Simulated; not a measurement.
Records of electronic-structure calculations.

```
! title: I(V) of Pd(111) / 4.5 Å / 2 layers Re(0001) / 4.5 Å / Pd(111)
! method: plane-wave DFT, PBE, PAW files; density and current solved under bias between two reservoirs (Landauer), atoms on ideal sites; PAW set soft_1
! program: unnamed code
! settings of one run: cutoff 420 eV, 8×8×1 k-mesh, Fermi-Dirac occupations, smearing width 0.1 eV, lead face Pd(111), film Re(0001), film layers 2, gap left 4.5 Å, gap right 4.5 Å, PAW set soft 1
! cost: 2 runs, 16 min in all on 4 threads of Arm Neoverse V2, shared host (the runs of this entry)
! notes: The program’s warnings: xc potential rough in thin density. On every other k-point the current with the probe differs by up to 3.5 % (at 0.5 V), a sign, though no proof, that the mesh serves. Spin-orbit coupling is left out, which matters for Re.
! conductance at 0 V, with the probe: 1.7e14 S/m²
! current density at 0.5 V, with the probe: 8.12e13 A/m²
! voltage drop at 0.5 V, with the probe: 0.479 V
CELL_PARAMETERS angstrom
2.75050 0.00000 0.00000
-1.37525 2.38201 0.00000
0.00000 0.00000 70.16136
ATOMIC_POSITIONS crystal
Pd 0.00000 0.00000 0.09977
Pd 0.33333 0.66667 0.13178
Pd 0.66667 0.33333 0.16379
Pd 0.00000 0.00000 0.19580
Pd 0.33333 0.66667 0.22780
Pd 0.66667 0.33333 0.25981
Pd 0.00000 0.00000 0.29182
Pd 0.33333 0.66667 0.32383
Pd 0.66667 0.33333 0.35584
Pd 0.00000 0.00000 0.38785
Pd 0.33333 0.66667 0.41986
Re 0.66667 0.33333 0.48400
Re 0.33333 0.66667 0.51600
Pd 0.00000 0.00000 0.58014
Pd 0.33333 0.66667 0.61215
Pd 0.66667 0.33333 0.64416
Pd 0.00000 0.00000 0.67617
Pd 0.33333 0.66667 0.70818
Pd 0.66667 0.33333 0.74019
Pd 0.00000 0.00000 0.77220
Pd 0.33333 0.66667 0.80420
Pd 0.66667 0.33333 0.83621
Pd 0.00000 0.00000 0.86822
Pd 0.33333 0.66667 0.90023
```

[Logs are printed without paths, hosts, clocks, repeated set-up lines and the standing remarks that a program may print on its own settings, such as how far it seeks lower states.]

[Hosts, paths, dates, database ids (printed as entryN), source tags and the programs' standing remarks are cut or masked in the printed files.]
